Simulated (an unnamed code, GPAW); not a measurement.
**Optical response of Nb2SiO2 (model structure)**

Aim: the dielectric function of Nb2SiO2 (model structure), and the optical constants that follow from it. The cell was made here by substitution or stacking, whether or not such a phase is known. It was built so: All C replaced by Si and S replaced by O in the P-3m1 structure of Nb2CS2. The cell is first relaxed with the unnamed code.

Program: GPAW 26.7.0. Level of theory: DFT, LDA, plane-wave PAW (GPAW data sets), scalar-relativistic, RPA, optical limit. Results are calculated unless marked as measured.

## 1. The starting structure

It takes space group P-3m1 (No. 164, trigonal). Conventional cell: a = 3.063 Å, b = 3.063 Å, c = 8.008 Å, α = 90.00°, β = 90.00°, γ = 120.00°. Nearest to Nb lie 3 Si at 2.10 Å and 3 O at 2.34 Å. Si has 6 Nb at 2.10 Å nearest. O has 3 Nb at 2.34 Å nearest. All C replaced by Si and S replaced by O in the P-3m1 structure of Nb2CS2. Farther neighbours and most contacts between anions are not listed.

## 2. Relaxation

The structure was built or cut out here, so it is relaxed before any spectrum is computed.

This step: DFT, LDA, plane-wave PAW, default files, scalar-relativistic, relaxation (unnamed code).

File input.yaml:

```yaml
crystal:
  lattice:
    - [3.06295717, 0.0, 0.0]
    - [-1.53147858, 2.65259872, 0.0]
    - [0.0, 0.0, 8.00828844]
  atoms:
    - { symbol: Nb, position: [0.66666667, 0.33333333, 0.859] }
    - { symbol: Nb, position: [0.33333333, 0.66666667, 0.141] }
    - { symbol: Si, position: [0.0, 0.0, 0.0] }
    - { symbol: O, position: [0.66666667, 0.33333333, 0.333] }
    - { symbol: O, position: [0.33333333, 0.66666667, 0.667] }
kpoints:
  mp_grid: { grid: [8, 8, 3] }
scf:
  occupations: { method: fermi_dirac, width: 0.05 }
hamiltonian:
  xc: lda
output:
  forces: true
  stress: true
relax:
  f_tol: 0.02
  max_steps: 50
  cell: {}
```

Run with:

```sh
dft run input.yaml --threads 1 --pin off --max-ram 4096MiB --backend cpu --events-out ev --progress --plain --runs-dir out
```

Numbers of over 12 decimals in the logs are rounded to 6 here.

The program printed:

```text
Engine: dft, aarch64-unknown-linux-gnu
Pseudopotentials: kind: paw
Pseudopotential: Nb, paw, valence charge 13, recommended cutoff 420 eV (normal), Nb.paw
Pseudopotential: Si, paw, valence charge 4, recommended cutoff 420 eV (normal), Si.paw
Pseudopotential: O, paw, valence charge 6, recommended cutoff 420 eV (normal), O.paw
Functional definition: SPW92
  exchange = slater_x
  correlation = pw_c
Crystal: 5 atoms, lattice volume = 65.066 Å³
Basis set: ecut = 420 eV, 1251 PW (Γ)
Bands: 26, of which v1, the nominal top of the filled ones, is band 21 counted from 1 (20 counted from 0)
Symmetry: 12 space group operations
Space group: P-3m1 (ITA 164), of the structure as read, at distance tolerance 4.0e-5 Å
k-points: 25 of 192
Non-local potential: Nb, projectors of the file, l = 0: 3, l = 1: 2, l = 2: 2, l = 3: 1
Non-local potential: Si, projectors of the file, l = 0: 2, l = 1: 2, l = 2: 2
Non-local potential: O, projectors of the file, l = 0: 2, l = 1: 2, l = 2: 1
PAW form: soft (Blöchl's): semilocal exchange-correlation on the pseudo side does not see the compensation charge
PAW frozen core: Nb, regenerated for the run's functional, and the local potential with it (the file was generated under x = pbe(κ = 0.804, μ = 0.219515), c = pbe(β = 0.066725))
PAW frozen core: Si, regenerated for the run's functional, and the local potential with it (the file was generated under x = pbe(κ = 0.804, μ = 0.219515), c = pbe(β = 0.066725))
PAW frozen core: O, regenerated for the run's functional, and the local potential with it (the file was generated under x = pbe(κ = 0.804, μ = 0.219515), c = pbe(β = 0.066725))
PAW one-centre angular grid: Nb, 590 points (default); XC on 64 Gauss nodes
PAW one-centre angular grid: Si, 110 points (default); XC on 64 Gauss nodes
PAW one-centre angular grid: O, 110 points (default); XC on 64 Gauss nodes
Initial density: superposition of atomic densities (neutral atoms: chi_scale 0, normalization atom), corrected by the library's trained network
Initial wavefunctions: pseudopotential atomic-orbital guess
Functional: x = slater, c = lda
SCF iter   1: F=—  HF=-10595.775976 eV  |F-HF|=—  |Δ(HF+E_count)|=         —  Δρ=2.17e-2  dr2=4.26e-1  ethr=1.77e-3  ⟨swp⟩=8.3  Hψ=3765  notcnv=0
preconditioner: auto → LDOS  [metal: Δε(μ)=0.024 eV  Ē_g=7.640 eV  σ=0.050 eV  W_gap=0.12  n_scr=24 (ndim 8)  ℏωp=23.5 eV  f_vac=0.114  D(μ)=2.30/eV (n_scr^D=24)  β→1.0]
SCF iter   2: F=—  HF=-10595.743205 eV  |F-HF|=—  |Δ(HF+E_count)|=   3.28e-2  Δρ=7.84e-3  dr2=4.53e-2  ethr=1.01e-3  ⟨swp⟩=2.3  Hψ=1140  notcnv=0  defer=8
SCF iter   3: F=—  HF=-10595.733438 eV  |F-HF|=—  |Δ(HF+E_count)|=   9.77e-3  Δρ=4.59e-3  dr2=1.86e-2  ethr=1.08e-4  ⟨swp⟩=3.0  Hψ=1333  notcnv=0  defer=8
SCF iter   4: F=—  HF=-10595.730394 eV  |F-HF|=—  |Δ(HF+E_count)|=   3.04e-3  Δρ=1.54e-3  dr2=2.31e-3  ethr=4.44e-5  ⟨swp⟩=2.4  Hψ=1010  notcnv=0  defer=8
SCF iter   5: F=—  HF=-10595.730058 eV  |F-HF|=—  |Δ(HF+E_count)|=   3.36e-4  Δρ=3.11e-4  dr2=7.51e-5  ethr=5.50e-6  ⟨swp⟩=2.0  Hψ=946  notcnv=0  defer=8
SCF iter   6: F=—  HF=-10595.730044 eV  |F-HF|=—  |Δ(HF+E_count)|=   1.45e-5  Δρ=4.85e-5  dr2=1.86e-6  ethr=1.79e-7  ⟨swp⟩=2.2  Hψ=1057  notcnv=0  defer=8
SCF iter   7: F=-10595.730043 eV  HF=-10595.730043 eV  |F-HF|=3.50e-8  |Δ(HF+E_count)|=   1.72e-7  Δρ=6.96e-6  dr2=3.99e-8  ethr=2.38e-10  ⟨swp⟩=4.2  Hψ=3226  notcnv=0
SCF 1 converged in 7 iterations: F = -10595.730043 eV  dr2 = 3.99e-8
  greatest PAW one-centre occupation: 0.997 electrons in one spin orbital (limit 2), on the Nb atom at site 1 (counted from 0), in its partial waves of l = 0
relax step   1: F+E_penalty+E_count = -10595.73004333 eV  Δ(F+E_penalty+E_count) = +0.000e0 eV  max|allowed force component| = 1.868e1 eV/Å  Δτ_max = 0.0000 Å  P = +60.320 GPa  Ω = 65.066 Å³  (7 SCF iters, dr2 threshold 1.00e-7 eV, accepted)
Crystal: 5 atoms, lattice volume = 68.140 Å³
Basis set: ecut = 420 eV, 1335 PW (Γ)
Initial density: handed on by an earlier stage of this run
Initial wavefunctions: those handed on with the density
SCF iter   1: F=—  HF=-10604.265712 eV  |F-HF|=—  |Δ(HF+E_count)|=         —  Δρ=8.55e-2  dr2=1.33e1  ethr=3.10e-3  ⟨swp⟩=7.9  Hψ=3408  notcnv=0
preconditioner: auto → LDOS  [metal: Δε(μ)=0.056 eV  Ē_g=8.776 eV  σ=0.050 eV  W_gap=0.27  n_scr=24 (ndim 8)  ℏωp=22.9 eV  f_vac=0.112  D(μ)=2.66/eV (n_scr^D=24)  β→1.0]
SCF iter   2: F=—  HF=-10602.452274 eV  |F-HF|=—  |Δ(HF+E_count)|=    1.81e0  Δρ=3.49e-2  dr2=4.82e-1  ethr=3.10e-3  ⟨swp⟩=4.5  Hψ=1801  notcnv=0  defer=7
SCF iter   3: F=—  HF=-10602.311096 eV  |F-HF|=—  |Δ(HF+E_count)|=   1.41e-1  Δρ=1.15e-2  dr2=2.14e-1  ethr=1.15e-3  ⟨swp⟩=3.0  Hψ=1560  notcnv=0  defer=2
SCF iter   4: F=—  HF=-10602.278125 eV  |F-HF|=—  |Δ(HF+E_count)|=   3.30e-2  Δρ=5.17e-3  dr2=2.18e-2  ethr=5.10e-4  ⟨swp⟩=2.8  Hψ=1184  notcnv=0  defer=2
SCF iter   5: F=—  HF=-10602.274942 eV  |F-HF|=—  |Δ(HF+E_count)|=   3.18e-3  Δρ=5.46e-4  dr2=2.41e-4  ethr=5.19e-5  ⟨swp⟩=2.0  Hψ=888  notcnv=0  defer=2
SCF iter   6: F=—  HF=-10602.274830 eV  |F-HF|=—  |Δ(HF+E_count)|=   1.12e-4  Δρ=1.73e-4  dr2=2.56e-5  ethr=5.74e-7  ⟨swp⟩=2.8  Hψ=1251  notcnv=0  defer=2
SCF iter   7: F=—  HF=-10602.274827 eV  |F-HF|=—  |Δ(HF+E_count)|=   3.45e-6  Δρ=5.03e-5  dr2=2.85e-6  ethr=6.10e-8  ⟨swp⟩=2.1  Hψ=890  notcnv=0  defer=2
SCF iter   8: F=-10602.274826 eV  HF=-10602.274826 eV  |F-HF|=1.03e-7  |Δ(HF+E_count)|=   5.31e-7  Δρ=1.44e-5  dr2=1.33e-7  ethr=1.19e-9  ⟨swp⟩=5.6  Hψ=2600  notcnv=0
SCF 2 converged in 8 iterations: F = -10602.274826 eV  dr2 = 1.33e-7
relax step   2: F+E_penalty+E_count = -10602.27482614 eV  Δ(F+E_penalty+E_count) = -6.545e0 eV  max|allowed force component| = 8.824e0 eV/Å  Δτ_max = 0.1954 Å  P = +23.809 GPa  Ω = 68.140 Å³  energy of the carried Pulay correction = -1.028e-2 eV  (8 SCF iters, dr2 threshold 5.00e-7 eV, accepted)
Crystal: 5 atoms, lattice volume = 72.436 Å³
Basis set: ecut = 420 eV, 1431 PW (Γ)
SCF iter   1: F=—  HF=-10606.068826 eV  |F-HF|=—  |Δ(HF+E_count)|=         —  Δρ=6.10e-2  dr2=6.95e0  ethr=3.10e-3  ⟨swp⟩=7.4  Hψ=3404  notcnv=0
preconditioner: auto → LDOS  [insulator: Δε(μ)=0.138 eV  Ē_g=8.981 eV  σ=0.050 eV  W_gap=0.58  n_scr=24 (ndim 8)  ℏωp=22.2 eV  f_vac=0.151  D(μ)=1.17/eV (n_scr^D=4)  ε∞_Penn≈7.1  β→1.0]
SCF iter   2: F=—  HF=-10606.276329 eV  |F-HF|=—  |Δ(HF+E_count)|=   2.08e-1  Δρ=7.74e-2  dr2=1.01e1  ethr=3.10e-3  ⟨swp⟩=4.5  Hψ=1870  notcnv=0
SCF iter   3: F=—  HF=-10604.896298 eV  |F-HF|=—  |Δ(HF+E_count)|=    1.38e0  Δρ=1.02e-2  dr2=1.34e-1  ethr=3.10e-3  ⟨swp⟩=3.4  Hψ=1478  notcnv=0
[...]
relax step   7: F+E_penalty+E_count = -10605.98619431 eV  Δ(F+E_penalty+E_count) = -2.805e-1 eV  max|allowed force component| = 9.789e-1 eV/Å  Δτ_max = 0.1929 Å  P = +4.576 GPa  Ω = 68.444 Å³  energy of the carried Pulay correction = -1.127e-2 eV  (8 SCF iters, dr2 threshold 5.00e-7 eV, accepted)
relax step   8: F+E_penalty+E_count = -10606.21224301 eV  Δ(F+E_penalty+E_count) = -2.260e-1 eV  max|allowed force component| = 6.209e-1 eV/Å  Δτ_max = 0.1990 Å  P = -1.005 GPa  Ω = 66.996 Å³  energy of the carried Pulay correction = -6.511e-3 eV  (7 SCF iters, dr2 threshold 5.00e-7 eV, accepted)
relax step   9: F+E_penalty+E_count = -10606.28537830 eV  Δ(F+E_penalty+E_count) = -7.314e-2 eV  max|allowed force component| = 4.453e-1 eV/Å  Δτ_max = 0.0543 Å  P = -3.877 GPa  Ω = 66.839 Å³  energy of the carried Pulay correction = -5.988e-3 eV  (7 SCF iters, dr2 threshold 5.00e-7 eV, accepted)
relax step  10: F+E_penalty+E_count = -10606.37407267 eV  Δ(F+E_penalty+E_count) = -8.869e-2 eV  max|allowed force component| = 2.641e-1 eV/Å  Δτ_max = 0.0782 Å  P = -3.463 GPa  Ω = 67.240 Å³  energy of the carried Pulay correction = -7.322e-3 eV  (6 SCF iters, dr2 threshold 5.00e-7 eV, accepted)
relax step  11: F+E_penalty+E_count = -10606.40051457 eV  Δ(F+E_penalty+E_count) = -2.644e-2 eV  max|allowed force component| = 5.215e-2 eV/Å  Δτ_max = 0.0533 Å  P = +0.875 GPa  Ω = 66.227 Å³  energy of the carried Pulay correction = -3.941e-3 eV  (7 SCF iters, dr2 threshold 5.00e-7 eV, accepted)
relax step  12: F+E_penalty+E_count = -10606.39587233 eV  Δ(F+E_penalty+E_count) = +4.642e-3 eV  max|allowed force component| = 2.428e-1 eV/Å  Δτ_max = 0.0099 Å  P = -1.350 GPa  Ω = 67.067 Å³  energy of the carried Pulay correction = -6.750e-3 eV  (6 SCF iters, dr2 threshold 5.00e-7 eV, rejected (line search))
relax step  13: F+E_penalty+E_count = -10606.40221391 eV  Δ(F+E_penalty+E_count) = -1.699e-3 eV  max|allowed force component| = 8.817e-3 eV/Å  Δτ_max = 0.0069 Å  P = +0.214 GPa  Ω = 66.487 Å³  energy of the carried Pulay correction = -4.815e-3 eV  (9 SCF iters, accepted)
relax step  14: F+E_penalty+E_count = -10606.40220485 eV  Δ(F+E_penalty+E_count) = +9.061e-6 eV  max|allowed force component| = 2.510e-3 eV/Å  Δτ_max = 0.0025 Å  P = +0.004 GPa  Ω = 66.522 Å³  energy of the carried Pulay correction = -4.932e-3 eV  (5 SCF iters, dr2 threshold 1.96e-7 eV, accepted)
relax step  15: F+E_penalty+E_count = -10606.42157143 eV  Δ(F+E_penalty+E_count) = -1.937e-2 eV  max|allowed force component| = 2.521e-3 eV/Å  Δτ_max = 0.0000 Å  P = +0.334 GPa  Ω = 66.522 Å³  stress off target by 1.07e0 GPa  SCF on the basis re-selected at this cell (its energy is not comparable with the rows above)  (7 SCF iters)
relax step  16: F+E_penalty+E_count = -10606.42268718 eV  Δ(F+E_penalty+E_count) = -1.116e-3 eV  max|allowed force component| = 1.284e-2 eV/Å  Δτ_max = 0.0197 Å  P = -0.041 GPa  Ω = 67.020 Å³  energy of the carried Pulay correction = -1.632e-3 eV  (5 SCF iters, dr2 threshold 5.00e-7 eV, accepted)
relax step  17: F+E_penalty+E_count = -10606.42252619 eV  Δ(F+E_penalty+E_count) = +1.610e-4 eV  max|allowed force component| = 2.141e-3 eV/Å  Δτ_max = 0.0034 Å  P = -0.008 GPa  Ω = 67.081 Å³  energy of the carried Pulay correction = -1.839e-3 eV  (5 SCF iters, dr2 threshold 1.32e-8 eV, accepted)
relax step  18: F+E_penalty+E_count = -10606.42456013 eV  Δ(F+E_penalty+E_count) = -2.034e-3 eV  max|allowed force component| = 2.363e-3 eV/Å  Δτ_max = 0.0000 Å  P = +0.005 GPa  Ω = 67.081 Å³  stress off target by 8.07e-2 GPa  SCF on the basis re-selected at this cell (its energy is not comparable with the rows above)  (6 SCF iters)
relax step  19: F+E_penalty+E_count = -10606.42445038 eV  Δ(F+E_penalty+E_count) = +1.098e-4 eV  max|allowed force component| = 5.932e-4 eV/Å  Δτ_max = 0.0021 Å  P = +0.005 GPa  Ω = 67.124 Å³  energy of the carried Pulay correction = -1.383e-4 eV  (5 SCF iters, dr2 threshold 1.63e-8 eV, accepted)
iter 1 solved again at ethr=2.80e-8 eV; its pass at ethr=3.10e-3 eV (dr2=1.17e-5 eV) is discarded
SCF iter   1: F=—  HF=-10606.424648 eV  |F-HF|=—  |Δ(HF+E_count)|=         —  Δρ=1.42e-5  dr2=1.62e-8  ethr=2.80e-8  ⟨swp⟩=4.1  Hψ=5297  notcnv=0
preconditioner: auto → LDOS  [metal: Δε(μ)=0.051 eV  Ē_g=8.603 eV  σ=0.050 eV  W_gap=0.24  n_scr=12 (ndim 8)  ℏωp=23.1 eV  f_vac=0.018  D(μ)=4.49/eV (n_scr^D=50)  β→1.0]
SCF iter   2: F=—  HF=-10606.424648 eV  |F-HF|=—  |Δ(HF+E_count)|=   5.17e-7  Δρ=3.75e-6  dr2=7.43e-9  ethr=3.86e-11  ⟨swp⟩=2.8  Hψ=1268  notcnv=0
SCF iter   3: F=—  HF=-10606.424648 eV  |F-HF|=—  |Δ(HF+E_count)|=   1.47e-9  Δρ=6.35e-7  dr2=2.15e-10  ethr=1.77e-11  ⟨swp⟩=2.0  Hψ=899  notcnv=0
SCF iter   4: F=-10606.424648 eV  HF=-10606.424648 eV  |F-HF|=3.64e-11  |Δ(HF+E_count)|=  7.28e-12  Δρ=2.60e-7  dr2=4.24e-11  ethr=1.00e-12  ⟨swp⟩=5.0  Hψ=2397  notcnv=0
SCF 20 converged in 4 iterations: F = -10606.424648 eV  dr2 = 4.24e-11
relax step  20: F+E_penalty+E_count = -10606.42464806 eV  Δ(F+E_penalty+E_count) = -1.977e-4 eV  max|allowed force component| = 6.145e-4 eV/Å  Δτ_max = 0.0000 Å  P = +0.006 GPa  Ω = 67.124 Å³  stress off target by 1.71e-2 GPa  SCF on the basis re-selected at this cell (its energy is not comparable with the rows above)  (4 SCF iters)
basis re-selected at this cell: Δ(F+E_penalty+E_count) = -1.977e-4 eV, ΔP = +0.001 GPa vs the last step (what re-selecting the basis moved, of the pressure what is left beyond the Pulay correction that the steps carried, after the strain that the cell walked since its last selection, with what the two solves' SCF thresholds leave and, on support functions, any second-order correction that the steps lacked; it is no m [...]
SCF converged after 4 iterations
Free energy (F): -10606.424648 eV
Harris-Foulkes:  -10606.424648 eV  (|F-HF|=3.64e-11)
Internal energy: -10606.387094 eV  (E = F + TS)
E sigma→0 (E₀):  -10606.405871 eV
Entropy (-TS):   -0.037554 eV (-7.511 meV/atom)
Fermi energy:    13.447998 eV
--- Per-component energies (eV) ---
  E_band       = -211.475995
  E_kinetic    = 1184.290072
  E_local      = -2793.527582  (includes V_loc(G=0)·N_el)
  E_nonlocal   = 372.126676
  E_hartree    = 991.784071
  E_xc         = -550.501024
  E_vxc        = -661.258722  (∫ρ·V_xc dr)
  E_paw        = -6709.329797  (= ΣΔE_a)
  E_vpaw       = -296.679596  (= ΣTr[D̂ρ^β])
  E_aug_tail   = 0.004980  (compensation charges beyond the density's cutoff)
  E_ewald      = -3102.364052
  E_core_change = 1.129562  (= ΣΔE_core)
  E_smearing   = -0.037554  (= −TS)
  E_closure    = 0.000000  (closes the sum)
  Σ components = -10606.424648   (vs F -10606.424648, Δ=0.00e0)
--- Forces (eV/Å), atoms counted from 1 ---
  atom   1  Nb    -0.00000000    -0.00000000     0.00061450
  atom   2  Nb     0.00000000     0.00000000    -0.00061450
  atom   3  Si    -0.00000000     0.00000000     0.00000000
  atom   4  O      0.00000000     0.00000000    -0.00030879
  atom   5  O     -0.00000000    -0.00000000     0.00030879
  max |Σ_I F_I| component: 9.25e-17 eV/Å
--- Stress (GPa, compression-positive) ---
        0.000776       0.000000       0.000000
        0.000000       0.000776       0.000000
        0.000000       0.000000       0.017073
  P = ⅓ Tr σ = 0.0062 GPa (0.062 kbar)
--- Relaxed structure (17 steps of the walk, 16 accepted, 3 SCFs on fresh bases) ---
  F+E_penalty+E_count = -10606.42464806 eV   max|allowed force component| = 6.145e-4 eV/Å   (the final SCF, on the basis selected at the relaxed cell)
  cell:  # Å, volume = 67.1236 Å³
    - [2.973916, -2.802832789360674e-9, 0]
    - [-1.486958, 2.575487, 0]
    - [0, 0, 8.763699]
  atoms:
    - { symbol: Nb, position: [0.666667, 0.333333, 0.757178] }
    - { symbol: Nb, position: [0.333333, 0.666667, 0.242822] }
    - { symbol: Si, position: [0, 0, 1.0505876407328203e-18] }
    - { symbol: O, position: [0.666667, 0.333333, 0.365725] }
    - { symbol: O, position: [0.333333, 0.666667, 0.634275] }
```

It took 40 s on 1 thread of Arm Neoverse V2, shared host; peak memory 0.34 GiB.

Relaxation path:

```csv
step,energy less that of the first step (eV),largest force component (eV/Å),pressure (GPa),volume (Å³)
1,0.0000,18.6847,60.32,65.07
2,-6.5448,8.8241,23.81,68.14
3,-9.1430,2.7527,13.81,72.44
4,-9.5734,0.8681,4.78,78.22
5,-9.7340,0.5051,2.31,76.69
6,-9.9756,0.5000,2.22,72.56
7,-10.2562,0.9789,4.58,68.44
8,-10.4822,0.6209,-1.00,67.00
9,-10.5553,0.4452,-3.88,66.84
10,-10.6440,0.2641,-3.46,67.24
11,-10.6705,0.0522,0.88,66.23
12,-10.6658,0.2428,-1.35,67.07
13,-10.6722,0.0088,0.21,66.49
14,-10.6722,0.0025,0.00,66.52
15*,-10.6915,0.0025,0.33,66.52
16,-10.6926,0.0128,-0.04,67.02
17,-10.6925,0.0021,-0.01,67.08
18*,-10.6945,0.0024,0.00,67.08
19,-10.6944,0.0006,0.01,67.12
20*,-10.6946,0.0006,0.01,67.12
```

Relaxation steps marked * repeat the geometry before them on a plane-wave basis chosen anew for their cell, so energy and pressure can jump there. Relaxation step 12 was tried and not accepted.

The run keeps the 12 symmetry operations that it works with, so distortions that break them were not tested.

```csv
"conventional cell, symmetrised",before,after,change
a (Å),3.063,2.974,-2.9 %
b (Å),3.063,2.974,-2.9 %
c (Å),8.008,8.764,+9.4 %
volume (Å³/atom),13.01,13.42,+3.2 %
```

The atoms that moved most (Å, as changes of fractional coordinates times the final cell):

```csv
atom,dx,dy,dz,length
Nb2,0.000,0.000,0.892,0.892
Nb1,0.000,0.000,-0.892,0.892
O4,0.000,0.000,0.287,0.287
O5,0.000,0.000,-0.287,0.287
```

Final coordinates:

```xyz
5
Lattice="2.9739 0.0000 0.0000 -1.4870 2.5755 0.0000 0.0000 0.0000 8.7637" Properties=species:S:1:pos:R:3 pbc="T T T"
Nb    1.4870    0.8585    6.6357
Nb    0.0000    1.7170    2.1280
Si    0.0000    0.0000    0.0000
O     1.4870    0.8585    3.2051
O     0.0000    1.7170    5.5586
```

The relaxation ends with a largest force component of 6.1e-4 eV/Å and a pressure of 0.01 GPa.

(Part 1 of 2 ends here.)

[Machine, clock and banner lines and Python warnings are left out of the logs.]

[Logs are printed without paths, hosts, clocks, repeated set-up lines and the standing remarks that a program may print on its own settings, such as how far it seeks lower states.]

[Hosts, paths, dates, database ids (printed as entryN), source tags and the programs' standing remarks are cut or masked in the printed files.]
